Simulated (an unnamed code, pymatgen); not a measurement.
## Powder indexing, worked

A single-phase powder gives the lines below with neutrons of λ = 1.909 Å. Its formula is ScAlLi3.

The pattern is calculated, not measured: kinematic powder neutron diffraction, constant wavelength, bound coherent scattering lengths of natural elements, Lorentz factor 1/(sin² θ cos θ), nuclear scattering alone (pymatgen; no thermal factor). In this Laue class inequivalent planes fall at the same angle; a line is named by one strong member, which may differ between radiations. Listed are lines of intensity 1 or more between 0° and 120°.

2θ in degrees (relative intensity): 22.126 (31), 27.054 (10), 29.999 (100), 39.839 (17), 45.870 (15), 46.037 (13), 51.490 (40), 54.064 (2.9), 55.783 (33), 60.144 (40), 62.346 (8.2), 67.015 (7.0), 67.971 (3.3), 70.293 (3.9), 73.551 (3.8), 75.012 (44), 78.807 (28), 80.768 (12), 84.901 (6.3), 85.021 (11), 85.382 (2.9), 85.907 (2.5), 88.080 (18), 89.127 (19), 95.240 (1.8), 96.292 (47), 100.270 (7.9), 102.405 (5.6), 102.897 (2.6), 103.435 (4.5), 106.766 (18), 108.920 (2.8), 110.413 (34), 113.268 (1.8), 116.550 (10), 118.816 (47)

Q: What are the crystal system, the lattice parameters and the possible space groups?

The lines index on hexagonal axes, where 1/d² = 4(h² + hk + k²)/(3a²) + l²/c². Least squares over the listed lines gives 4/(3a²) = 0.055559 and 1/c² = 0.004491 Å⁻².

```
 2θ (°)  1/d² obs     hkl  1/d² calc
 22.126   0.04042     003    0.04042
 27.054   0.06005     101    0.06005
 29.999   0.07352     012    0.07352
 39.839   0.12741     104    0.12741
 45.870   0.16668     110    0.16668
 46.037   0.16783     015    0.16782
 51.490   0.20709     113    0.20709
 54.064   0.22672     021    0.22672
 55.783   0.24020     202    0.24020
 60.144   0.27560     107    0.27560
 62.346   0.29409     024    0.29408
 67.015   0.33450     205    0.33450
 67.971   0.34296     018    0.34296
 70.293   0.36374     009    0.36374
 73.551   0.39340     211    0.39340
 75.012   0.40687     122    0.40687
 78.807   0.44227     027    0.44228
 80.768   0.46076     214    0.46076
 84.901   0.50003     300    0.50003
 85.021   0.50117     125    0.50118
 85.382   0.50462  1 0 10    0.50462
 85.907   0.50963     208    0.50963
 88.080   0.53042     119    0.53042
 89.127   0.54044     303    0.54044
 95.240   0.59893  0 1 11    0.59893
 96.292   0.60895     217    0.60895
100.270   0.64665  0 0 12    0.64665
102.405   0.66670     220    0.66670
102.897   0.67130  0 2 10    0.67130
103.435   0.67632     128    0.67631
106.766   0.70712     223    0.70712
108.920   0.72675     131    0.72675
110.413   0.74022     312    0.74022
113.268   0.76560  2 0 11    0.76560
116.550   0.79411     134    0.79411
118.816   0.81333  1 1 12    0.81333
```

Cell: a = 4.8988 Å, c = 14.9227 Å; volume 310.1 Å³.

All indices obey -h+k+l=3n, so the lattice is rhombohedrally centred (R). The space group sets no further condition on zones or rows. Absences alone leave R3, R-3, R32, R3m and R-3m; intensities must choose among them.

In the model, 3 formula units of ScAlLi3 fill the cell, 20.7 Å³ a site, density 1.49 g/cm³.

Structure used (ScAlLi3, R-3m (no. 166)):

```csv
site,atom,x,y,z,occupancy
6c,Sc/Al,0,0,0.7883,0.5/0.5
3a,Li,0,0,0,1
6c,Li,2/3,1/3,0.7445,1
```

A made-up structure: cell and coordinates come from a PBEsol relaxation of a made-up starting structure. For this simulation it was changed by hand, without relaxation: Al replaces 0.5 of the Sc.

What the underlying runs cost (Li3Sc2), all on 4 threads of Arm Neoverse V2, shared host:

| program | run | level | atoms | k-mesh | cutoff | wall time |
| --- | --- | --- | --- | --- | --- | --- |
| pymatgen | neutron powder pattern | – | – | – | – | 1.1 s |
| unnamed code | cell relaxation | PBEsol | 5 | 7×7×7 | 420 eV | 6.5 s |

[Logs are printed without paths, hosts, clocks, repeated set-up lines and the standing remarks that a program may print on its own settings, such as how far it seeks lower states.]

[A formula made up here can match a known compound.]
